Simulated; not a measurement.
## Electron–phonon scattering in Mg-Sc-Sc-Mg stack of (100) layers

Question: is the lattice of Mg-Sc-Sc-Mg stack of (100) layers stable, and if so, what are its coupling constant and resistivity?

Calculated with an electronic-structure code; DFT PBEsol, scalar-relativistic, plane waves, PAW; PAW set soft_1.

### Step 1. Set-up

The cell holds 4 atoms: 2 Mg and 2 Sc. Cell: a = 3.283 Å, b = 3.283 Å, c = 17.965 Å, α = 90.0°, β = 90.0°, γ = 90.0°. Vacuum lies along c.

### Step 2. Relaxation

Lattice constant and positions set the bands and the force constants, so the cell is relaxed first.

File input.yaml:

```yaml
crystal:
  lattice:
    - [3.28344, 0.0, 0.0]
    - [0.0, 3.28344, 0.0]
    - [0.0, 0.0, 17.96523]
  atoms:
    - { symbol: Mg, position: [0.0, 0.0, 0.3061469] }
    - { symbol: Sc, position: [0.5, 0.5, 0.4353823] }
    - { symbol: Sc, position: [0.0, 0.0, 0.5646177] }
    - { symbol: Mg, position: [0.5, 0.5, 0.6938531] }
  periodic: [true, true, false]
kpoints:
  mp_grid: { grid: [10, 10, 1] }
hamiltonian:
  xc: pbesol
  pseudopotentials: { kind: paw, paw: { folder: soft_1 }, xc_functional: pbe }
scf:
  occupations: { method: gaussian, width: 0.1 }
output:
  forces: true
  stress: true
  eigenvalues: true
relax:
  adjacent_minimum: "off"
  f_tol: 0.005
  max_steps: 80
  cell: { stress_2d_tol: 0.02 }
```

On the command line:

```sh
> dft run input.yaml --threads 4 --pin off --max-ram 12288MiB --backend cpu --events-out ev --progress --plain --runs-dir out
```

Numbers of over 12 decimals in the logs are rounded to 6 here.

What it wrote:

```text
Warning: crystal.periodic: the lattice vector that does not repeat stood 0.000° off the slab's normal, 17.965 Å along it as the deck builds it. The run solves the slab on a vector along the normal, 37.730 Å long, with every atom where it was (on the deck's vector they left 11.00 Å outside them, and the widest stretch free of ions among them is 2.32 Å). A fractional position that the run reports is one of the run's ce [...]
crystal.periodic: the lattice vector that does not repeat stood 0.000° off the slab's normal, 17.965 Å along it as the deck builds it. The run solves the slab on a vector along the normal, 37.730 Å long, with every atom where it was (on the deck's vector they left 11.00 Å outside them, and the widest stretch free of ions among them is 2.32 Å). A fractional position that the run reports is one of the run's cell, which [...]
Engine: dft, aarch64-unknown-linux-gnu
Pseudopotentials: kind: paw
Pseudopotential: Mg, paw, valence charge 10, recommended cutoff 420 eV (normal), soft_1/Mg.paw
Pseudopotential: Sc, paw, valence charge 11, recommended cutoff 420 eV (normal), soft_1/Sc.paw
Functional definition: PBEsol
  exchange = pbesol_x
  correlation = pbesol_c
Crystal: 4 atoms, lattice volume = 406.771 Å³
Basis set: ecut = 420 eV, 8031 PW (Γ), exchange–correlation on 48×48×512 points (8 copies of the dense FFT grid, shifted against one another)
Bands: 26, of which v1, the nominal top of the filled ones, is band 21 counted from 1 (20 counted from 0)
Symmetry: 16 space group operations
Space group: P4/nmm (ITA 129), of the structure as read, at distance tolerance 7.4e-5 Å
k-points: 21 of 100
Non-local potential: Mg, projectors of the file, l = 0: 3, l = 1: 2, l = 2: 1
Non-local potential: Sc, projectors of the file, l = 0: 3, l = 1: 2, l = 2: 3, l = 3: 1
PAW form: soft (Blöchl's): semilocal exchange-correlation on the pseudo side does not see the compensation charge
PAW frozen core: Mg, regenerated for the run's functional, and the local potential with it (the file was generated under x = pbe(κ = 0.804, μ = 0.219515), c = pbe(β = 0.066725))
PAW frozen core: Sc, regenerated for the run's functional, and the local potential with it (the file was generated under x = pbe(κ = 0.804, μ = 0.219515), c = pbe(β = 0.066725))
PAW one-centre angular grid: Mg, 110 points (default); XC on 64 Gauss nodes
PAW one-centre angular grid: Sc, 590 points (default); XC on 64 Gauss nodes
Initial density: superposition of atomic densities (neutral atoms: chi_scale 0, normalization atom)
Initial wavefunctions: pseudopotential atomic-orbital guess
Functional: x = pbesol(κ = 0.804, μ = 0.123457), c = pbesol(β = 0.046)
SCF iter   1: F=—  HF=-8048.573512 eV  |F-HF|=—  |Δ(HF+E_count)|=         —  Δρ=1.81e-2  dr2=2.84e1  ethr=3.10e-3  ⟨swp⟩=9.7  Hψ=3247  notcnv=0
preconditioner: auto → LDOS  [metal: Δε(μ)=0.031 eV  Ē_g=2.807 eV  σ=0.100 eV  W_gap=0.17  n_scr=22 (ndim 8)  ℏωp=5.8 eV  f_vac=0.693  D(μ)=4.14/eV (n_scr^D=16)  β→1.0]
SCF iter   2: F=—  HF=-8046.597905 eV  |F-HF|=—  |Δ(HF+E_count)|=    1.98e0  Δρ=1.46e-2  dr2=1.50e1  ethr=3.10e-3  ⟨swp⟩=5.9  Hψ=1489  notcnv=0  defer=4
SCF iter   3: F=—  HF=-8045.987229 eV  |F-HF|=—  |Δ(HF+E_count)|=   6.11e-1  Δρ=4.24e-3  dr2=9.31e-1  ethr=3.10e-3  ⟨swp⟩=4.3  Hψ=1137  notcnv=0
SCF iter   4: F=—  HF=-8045.933533 eV  |F-HF|=—  |Δ(HF+E_count)|=   5.37e-2  Δρ=1.09e-3  dr2=6.66e-3  ethr=2.22e-3  ⟨swp⟩=3.0  Hψ=778  notcnv=0
SCF iter   5: F=—  HF=-8045.931554 eV  |F-HF|=—  |Δ(HF+E_count)|=   1.98e-3  Δρ=4.37e-4  dr2=1.02e-2  ethr=1.59e-5  ⟨swp⟩=3.3  Hψ=1111  notcnv=0  defer=1
SCF iter   6: F=—  HF=-8045.930949 eV  |F-HF|=—  |Δ(HF+E_count)|=   6.05e-4  Δρ=1.69e-4  dr2=1.04e-3  ethr=1.59e-5  ⟨swp⟩=1.7  Hψ=584  notcnv=0  defer=1
SCF iter   7: F=—  HF=-8045.930912 eV  |F-HF|=—  |Δ(HF+E_count)|=   3.69e-5  Δρ=6.37e-5  dr2=2.03e-4  ethr=2.48e-6  ⟨swp⟩=1.9  Hψ=642  notcnv=0  defer=1
SCF iter   8: F=—  HF=-8045.930899 eV  |F-HF|=—  |Δ(HF+E_count)|=   1.33e-5  Δρ=2.21e-5  dr2=3.12e-6  ethr=4.84e-7  ⟨swp⟩=2.2  Hψ=684  notcnv=0  defer=1
SCF iter   9: F=—  HF=-8045.930917 eV  |F-HF|=—  |Δ(HF+E_count)|=   1.84e-5  Δρ=4.32e-6  dr2=2.57e-7  ethr=7.42e-9  ⟨swp⟩=3.0  Hψ=902  notcnv=0  defer=1
iter 10 did not close the SCF: its close was put off until two iterations running show no level that it waits for move by more than its bar (scf_convergence_deferred on its scf_iter line)
SCF iter  10: F=-8045.930917 eV  HF=-8045.930917 eV  |F-HF|=2.89e-8  |Δ(HF+E_count)|=   1.42e-7  Δρ=1.46e-6  dr2=3.00e-8  ethr=2.38e-10  ⟨swp⟩=11.5  Hψ=3131  notcnv=0
iter 11 did not close the SCF: its close was put off until two iterations running show no level that it waits for move by more than its bar (scf_convergence_deferred on its scf_iter line)
SCF iter  11: F=-8045.930917 eV  HF=-8045.930917 eV  |F-HF|=5.33e-9  |Δ(HF+E_count)|=   4.61e-8  Δρ=3.13e-7  dr2=3.51e-10  ethr=7.15e-11  ⟨swp⟩=2.1  Hψ=1617  notcnv=0
SCF iter  12: F=-8045.930917 eV  HF=-8045.930917 eV  |F-HF|=1.09e-9  |Δ(HF+E_count)|=   4.36e-9  Δρ=1.04e-7  dr2=8.12e-11  ethr=1.00e-12  ⟨swp⟩=1.5  Hψ=1750  notcnv=0
SCF 1 converged in 12 iterations: F = -8045.930917 eV  dr2 = 8.12e-11
  greatest PAW one-centre occupation: 1.000 electrons in one spin orbital (limit 2), on the Mg atom at site 3 (counted from 0), in its partial waves of l = 0
relax step   1: F+E_penalty+E_count = -8045.93091730 eV  Δ(F+E_penalty+E_count) = +0.000e0 eV  max|allowed force component| = 3.418e-1 eV/Å  Δτ_max = 0.0000 Å  P = -3.741 N/m  Ω = 406.771 Å³  fix = [c, alpha, beta]  reactions: c -0.000 N/m  (12 SCF iters, dr2 threshold 1.00e-7 eV, accepted)
Crystal: 4 atoms, lattice volume = 394.764 Å³
Basis set: ecut = 420 eV, 7759 PW (Γ), exchange–correlation on 48×48×512 points (8 copies of the dense FFT grid, shifted against one another)
Initial density: handed on by an earlier stage of this run
Initial wavefunctions: those handed on with the density
SCF iter   1: F=—  HF=-8046.197465 eV  |F-HF|=—  |Δ(HF+E_count)|=         —  Δρ=7.66e-3  dr2=2.66e0  ethr=3.10e-3  ⟨swp⟩=10.8  Hψ=3082  notcnv=0
preconditioner: auto → LDOS  [metal: Δε(μ)=0.022 eV  Ē_g=2.842 eV  σ=0.100 eV  W_gap=0.12  n_scr=22 (ndim 8)  ℏωp=5.9 eV  f_vac=0.709  D(μ)=6.37/eV (n_scr^D=20)  β→1.0]
SCF iter   2: F=—  HF=-8046.059774 eV  |F-HF|=—  |Δ(HF+E_count)|=   1.38e-1  Δρ=2.35e-3  dr2=1.11e-1  ethr=3.10e-3  ⟨swp⟩=2.1  Hψ=802  notcnv=0  defer=7
SCF iter   3: F=—  HF=-8046.053788 eV  |F-HF|=—  |Δ(HF+E_count)|=   5.99e-3  Δρ=7.34e-4  dr2=1.62e-2  ethr=2.63e-4  ⟨swp⟩=2.2  Hψ=718  notcnv=0  defer=11
[...]
Crystal: 4 atoms, lattice volume = 387.925 Å³
Basis set: ecut = 420 eV, 7583 PW (Γ), exchange–correlation on 48×48×512 points (8 copies of the dense FFT grid, shifted against one another)
iter 1 solved again at ethr=2.08e-4 eV; its pass at ethr=3.10e-3 eV (dr2=8.72e-2 eV) is discarded
SCF iter   1: F=—  HF=-8046.085871 eV  |F-HF|=—  |Δ(HF+E_count)|=         —  Δρ=2.06e-3  dr2=8.77e-2  ethr=2.08e-4  ⟨swp⟩=1.8  Hψ=3520  notcnv=0
preconditioner: auto → LDOS  [metal: Δε(μ)=0.031 eV  Ē_g=2.912 eV  σ=0.100 eV  W_gap=0.17  n_scr=22 (ndim 8)  ℏωp=6.0 eV  f_vac=0.707  D(μ)=4.74/eV (n_scr^D=16)  β→1.0]
SCF iter   2: F=—  HF=-8046.075279 eV  |F-HF|=—  |Δ(HF+E_count)|=   1.06e-2  Δρ=7.46e-4  dr2=4.36e-3  ethr=2.08e-4  ⟨swp⟩=2.2  Hψ=702  notcnv=0
SCF iter   3: F=—  HF=-8046.075550 eV  |F-HF|=—  |Δ(HF+E_count)|=   2.70e-4  Δρ=3.66e-4  dr2=1.80e-3  ethr=1.04e-5  ⟨swp⟩=3.0  Hψ=881  notcnv=0
SCF iter   4: F=—  HF=-8046.075156 eV  |F-HF|=—  |Δ(HF+E_count)|=   3.94e-4  Δρ=1.18e-4  dr2=1.82e-4  ethr=4.30e-6  ⟨swp⟩=2.5  Hψ=775  notcnv=0
SCF iter   5: F=—  HF=-8046.075222 eV  |F-HF|=—  |Δ(HF+E_count)|=   6.66e-5  Δρ=2.30e-5  dr2=1.00e-6  ethr=4.33e-7  ⟨swp⟩=2.2  Hψ=667  notcnv=0
SCF iter   6: F=-8046.075225 eV  HF=-8046.075224 eV  |F-HF|=2.52e-7  |Δ(HF+E_count)|=   2.05e-6  Δρ=7.30e-6  dr2=1.20e-7  ethr=9.52e-10  ⟨swp⟩=12.4  Hψ=3168  notcnv=0
SCF 3 converged in 6 iterations: F = -8046.075225 eV  dr2 = 1.20e-7
relax step   3: F+E_penalty+E_count = -8046.07522471 eV  Δ(F+E_penalty+E_count) = -2.227e-2 eV  max|allowed force component| = 2.094e-2 eV/Å  Δτ_max = 0.0433 Å  P = -0.387 N/m  Ω = 387.925 Å³  energy of the carried Pulay correction = +1.041e-4 eV  fix = [c, alpha, beta]  reactions: c -0.000 N/m  (6 SCF iters, dr2 threshold 4.00e-7 eV, accepted)
[...]
relax step   4: F+E_penalty+E_count = -8046.07719279 eV  Δ(F+E_penalty+E_count) = -1.968e-3 eV  max|allowed force component| = 1.365e-2 eV/Å  Δτ_max = 0.0210 Å  P = -0.072 N/m  Ω = 384.225 Å³  energy of the carried Pulay correction = +1.251e-4 eV  fix = [c, alpha, beta]  reactions: c -0.000 N/m  (5 SCF iters, dr2 threshold 1.30e-7 eV, accepted)
[...]
relax step   5: F+E_penalty+E_count = -8046.07732325 eV  Δ(F+E_penalty+E_count) = -1.305e-4 eV  max|allowed force component| = 1.179e-3 eV/Å  Δτ_max = 0.0075 Å  P = +0.001 N/m  Ω = 383.274 Å³  energy of the carried Pulay correction = +1.305e-4 eV  fix = [c, alpha, beta]  reactions: c +0.000 N/m  (6 SCF iters, dr2 threshold 1.16e-8 eV, accepted)
Initial wavefunctions: pseudopotential atomic-orbital guess (no wavefunctions were taken with the density)
iter 1 solved again at ethr=2.22e-6 eV; its pass at ethr=3.10e-3 eV (dr2=9.34e-4 eV) is discarded
SCF iter   1: F=—  HF=-8046.077092 eV  |F-HF|=—  |Δ(HF+E_count)|=         —  Δρ=8.96e-6  dr2=4.64e-8  ethr=2.22e-6  ⟨swp⟩=4.6  Hψ=4867  notcnv=0
eigensolver tolerance schedule: the retry pair's looser diagonalisation over-reported the residual by 20106.27 of it (diagonalisation noise at an unbounded share of the residual, at the tolerance the schedule requests for it); recorded, not acted on — ethr = c·dr2/N_el stays at c = 1.0e-1
preconditioner: auto → LDOS  [metal: Δε(μ)=0.057 eV  Ē_g=2.899 eV  σ=0.100 eV  W_gap=0.31  n_scr=22 (ndim 8)  ℏωp=6.0 eV  f_vac=0.707  D(μ)=4.03/eV (n_scr^D=16)  β→1.0]
SCF iter   2: F=—  HF=-8046.077168 eV  |F-HF|=—  |Δ(HF+E_count)|=   7.53e-5  Δρ=2.47e-6  dr2=8.33e-8  ethr=1.11e-10  ⟨swp⟩=6.6  Hψ=2063  notcnv=0
SCF iter   3: F=—  HF=-8046.077168 eV  |F-HF|=—  |Δ(HF+E_count)|=   7.00e-9  Δρ=7.33e-7  dr2=7.24e-9  ethr=1.11e-10  ⟨swp⟩=1.9  Hψ=648  notcnv=0
SCF iter   4: F=—  HF=-8046.077168 eV  |F-HF|=—  |Δ(HF+E_count)|=   5.91e-9  Δρ=1.80e-7  dr2=9.12e-10  ethr=1.72e-11  ⟨swp⟩=2.6  Hψ=685  notcnv=0
SCF iter   5: F=—  HF=-8046.077168 eV  |F-HF|=—  |Δ(HF+E_count)|=   1.68e-9  Δρ=8.84e-8  dr2=2.25e-10  ethr=2.17e-12  ⟨swp⟩=2.0  Hψ=638  notcnv=0
SCF iter   6: F=—  HF=-8046.077168 eV  |F-HF|=—  |Δ(HF+E_count)|=  1.72e-10  Δρ=2.53e-8  dr2=1.14e-11  ethr=1.00e-12  ⟨swp⟩=1.7  Hψ=585  notcnv=0
SCF iter   7: F=-8046.077168 eV  HF=-8046.077168 eV  |F-HF|=4.46e-11  |Δ(HF+E_count)|=  2.34e-10  Δρ=8.03e-9  dr2=1.20e-13  ethr=1.00e-12  ⟨swp⟩=12.4  Hψ=3112  notcnv=0
SCF 6 converged in 7 iterations: F = -8046.077168 eV  dr2 = 1.20e-13
relax step   6: F+E_penalty+E_count = -8046.07716751 eV  Δ(F+E_penalty+E_count) = +1.557e-4 eV  max|allowed force component| = 1.150e-3 eV/Å  Δτ_max = 0.0000 Å  P = +0.002 N/m  Ω = 383.274 Å³  fix = [c, alpha, beta]  reactions: c +0.000 N/m  stress off target by 2.01e-3 N/m on what of the cell is left free  SCF on the basis re-selected at this cell (its energy is not comparable with the rows above)  (7 SCF iters)
basis re-selected at this cell: Δ(F+E_penalty+E_count) = +1.557e-4 eV, ΔP = +0.001 N/m vs the last step (what re-selecting the basis moved, of the pressure what is left beyond the Pulay correction that the steps carried, after the strain that the cell walked since its last selection, with what the two solves' SCF thresholds leave and, on support functions, any second-order correction that the steps lacked; it is no m [...]
SCF converged after 7 iterations
Free energy (F): -8046.077168 eV
Harris-Foulkes:  -8046.077168 eV  (|F-HF|=4.46e-11)
Internal energy: -8046.056999 eV  (E = F + TS)
E sigma→0 (E₀):  -8046.067083 eV
Entropy (-TS):   -0.020169 eV (-5.042 meV/atom)
Fermi energy:    -3.160456 eV
--- Per-component energies (eV) ---
  E_band       = -1492.595386
  E_kinetic    = 551.353445
  E_local      = -108760.182432  (includes V_loc(G=0)·N_el)
  E_nonlocal   = 681.550460
  E_hartree    = 53370.521403
  E_xc         = -219.436983
  E_vxc        = -273.954014  (∫ρ·V_xc dr)
  E_paw        = -2515.059311  (= ΣΔE_a)
  E_vpaw       = -432.405468  (= ΣTr[D̂ρ^β])
  E_aug_tail   = -0.000220  (compensation charges beyond the density's cutoff)
  E_ewald      = 48844.820865
  E_core_change = 0.375775  (= ΣΔE_core)
  E_smearing   = -0.020169  (= −TS)
  E_closure    = -0.000000  (closes the sum)
  Σ components = -8046.077168   (vs F -8046.077168, Δ=0.00e0)
--- Forces (eV/Å), atoms counted from 1 ---
  atom   1  Mg    -0.00000000     0.00000000     0.00005396
  atom   2  Sc    -0.00000000     0.00000000     0.00115047
  atom   3  Sc     0.00000000     0.00000000    -0.00115047
  atom   4  Mg     0.00000000     0.00000000    -0.00005396
  max |Σ_I F_I| component: 1.36e-20 eV/Å
--- 2D stress c σ (N/m, compression-positive) ---
        0.002013      -0.000000      -0.000000
       -0.000000       0.002013      -0.000000
       -0.000000      -0.000000       0.000000
  P = ½ c Tr σ = 0.0020 N/m
--- Band table (eV; the first three rows and the last of 21) ---
  k-point 0: bands = [... 17 lower, -8.1226, -6.1789, -4.9986, -3.4343, -2.6939, -2.5997, -2.2180, -1.0578, ... 1 higher]
  k-point 1: bands = [... 17 lower, -7.9814, -6.0362, -4.8490, -3.3754, -2.6194, -2.5657, -2.1749, -1.1813, ... 1 higher]
  k-point 2: bands = [... 17 lower, -7.5668, -5.6319, -4.4320, -3.2652, -2.6412, -2.4377, -1.9870, -1.4616, ... 1 higher]
  k-point 20: bands = [... 17 lower, -4.4815, -3.5442, -3.5442, -2.6870, -2.6870, -1.5804, -1.5804, -1.2524, ... 1 higher]
--- Relaxed structure (5 steps of the walk, 5 accepted, 1 SCFs on fresh bases) ---
  F+E_penalty+E_count = -8046.07716751 eV   max|allowed force component| = 1.150e-3 eV/Å   (the final SCF, on the basis selected at the relaxed cell)
  cell:  # Å, volume = 383.2740 Å³
    - [3.187195, 0, 0]
    - [0, 3.187195, 0]
    - [0, 0, 37.730462110852]
  atoms:
    - { symbol: Mg, position: [0, 0, 0.150139] }
    - { symbol: Sc, position: [0.500000, 0.500000, 0.208817] }
    - { symbol: Sc, position: [0, 0, 0.267330] }
    - { symbol: Mg, position: [0.500000, 0.500000, 0.326008] }
```

The job ended after 20 s (4 threads of Arm Neoverse V2, shared host; peak memory 0.77 GiB; 75 s of CPU time).

Relaxation path:

```csv
step,energy less that of the first step (eV),largest force component (eV/Å),volume (Å³)
1,0.0000,0.3418,406.77
2,-0.1220,0.3264,394.76
3,-0.1443,0.0209,387.92
4,-0.1463,0.0137,384.23
5,-0.1464,0.0012,383.27
6*,-0.1463,0.0011,383.27
```

Relaxation steps marked * repeat the geometry before them on a plane-wave basis chosen anew for their cell, so energy and pressure can jump there.

Forces are held to the 16 operations that the run works with; a distortion that breaks them can't arise in this run.

```csv
cell as run,before,after,change
a (Å),3.283,3.187,-2.9 %
b (Å),3.283,3.187,-2.9 %
```

The atoms that moved most (Å, along periodic axes as changes of fractional coordinates times the final cell, across vacuum about the mean position):

```csv
atom,dx,dy,dz,length
Mg1,0.000,0.000,0.165,0.165
Mg4,0.000,0.000,-0.165,0.165
Sc3,0.000,0.000,-0.057,0.057
Sc2,0.000,0.000,0.057,0.057
```

The relaxed structure:

```xyz
4
Lattice="3.1872 0.0000 0.0000 0.0000 3.1872 0.0000 0.0000 0.0000 37.7305" Properties=species:S:1:pos:R:3
Mg    0.0000    0.0000    5.6648
Sc    1.5936    1.5936    7.8788
Sc    0.0000    0.0000   10.0865
Mg    1.5936    1.5936   12.3004
```

Numbers from this step:

```
metallic on mesh  : yes
gap on the k-mesh : 0 eV
```

The relaxation ends with a largest force component of 0.0011 eV/Å.

### Step 3. Relaxing tightly for phonons

Phonons are second derivatives about the minimum, so the remaining forces must be small: the thresholds are tightened.

input.yaml, the sections that differ from step 2:

```yaml
crystal:
  lattice:
    - [3.1871946719, 0.0, 0.0]
    - [0.0, 3.1871946719, 0.0]
    - [0.0, 0.0, 37.7304621109]
  atoms:
    - { symbol: Mg, position: [0.0, 0.0, 0.1501387459] }
    - { symbol: Sc, position: [0.5, 0.5, 0.2088170168] }
    - { symbol: Sc, position: [0.0, 0.0, 0.2673295501] }
    - { symbol: Mg, position: [0.5, 0.5, 0.326007821] }
  periodic: [true, true, false]
kpoints:
  mp_grid: { grid: [8, 8, 1] }
scf:
  occupations: { method: methfessel_paxton, width: 0.2 }
relax:
  adjacent_minimum: "off"
  f_tol: 0.001
  max_steps: 60
  cell: { stress_2d_tol: 0.002 }
# hamiltonian, output: as in step 2
```

What it wrote:

```text
[the first part of the log is left out]
  E_aug_tail   = -0.000221  (compensation charges beyond the density's cutoff)
  E_ewald      = 48821.621875
  E_core_change = 0.375775  (= ΣΔE_core)
  E_smearing   = -0.011121  (= −TS)
  E_closure    = 0.000000  (closes the sum)
  Σ components = -8046.048814   (vs F -8046.048814, Δ=0.00e0)
--- Forces (eV/Å), atoms counted from 1 ---
  atom   1  Mg     0.00000000     0.00000000     0.00005380
  atom   2  Sc     0.00000000     0.00000000    -0.00006682
[...]
0.000000      -0.000480       0.000000
        0.000000       0.000000       0.000000
  P = ½ c Tr σ = -0.0005 N/m
--- Band table (eV; the first three rows and the last of 15) ---
[...]
--- Relaxed structure (5 steps of the walk, 5 accepted, 2 SCFs on fresh bases) ---
[...]
cell:  # Å, volume = 383.1690 Å³
    - [3.186758, 0, 0.0]
    - [0, 3.186758, 0.0]
    - [0.0, 0.0, 37.7304621109]
  atoms:
    - { symbol: Mg, position: [0, 0, 0.150022] }
    - { symbol: Sc, position: [0.5, 0.5, 0.208665] }
    - { symbol: Sc, position: [0, 0, 0.267482] }
    - { symbol: Mg, position: [0.5, 0.5, 0.326125] }
```

Wall time 18 s (4 threads); peak memory 0.76 GiB; 68 s of CPU time.

Relaxation path:

```csv
step,energy less that of the first step (eV),largest force component (eV/Å),volume (Å³)
1,0.0000,0.0340,383.27
2,0.0000,0.0288,383.23
3,-0.0002,0.0007,383.21
4,-0.0002,0.0001,383.19
5,-0.0002,0.0001,383.19
6,-0.0002,0.0001,383.17
7,-0.0002,0.0001,383.17
```

The log counts 2 steps on a newly chosen plane-wave basis, not all of them marked here; energy and pressure can jump at such steps.

```csv
cell as run,before,after,change
a (Å),3.187,3.187,-0.0 %
b (Å),3.187,3.187,-0.0 %
```

Final coordinates:

```cif
data_structure
_symmetry_space_group_name_H-M 'P 1'
_symmetry_Int_Tables_number 1
_cell_length_a 3.1868
_cell_length_b 3.1868
_cell_length_c 37.7305
_cell_angle_alpha 90.000
_cell_angle_beta 90.000
_cell_angle_gamma 90.000
_cell_volume 383.17
loop_
_atom_site_label
_atom_site_type_symbol
_atom_site_fract_x
_atom_site_fract_y
_atom_site_fract_z
_atom_site_occupancy
Mg1 Mg 0.00000 0.00000 0.15002 1
Sc2 Sc 0.50000 0.50000 0.20866 1
Sc3 Sc 0.00000 0.00000 0.26748 1
Mg4 Mg 0.50000 0.50000 0.32612 1
```

(Part 1 of 3 ends here.)

[Logs are printed without paths, hosts, clocks, repeated set-up lines and the standing remarks that a program may print on its own settings, such as how far it seeks lower states.]

[Hosts, paths, dates, database ids (printed as entryN), source tags and the programs' standing remarks are cut or masked in the printed files.]
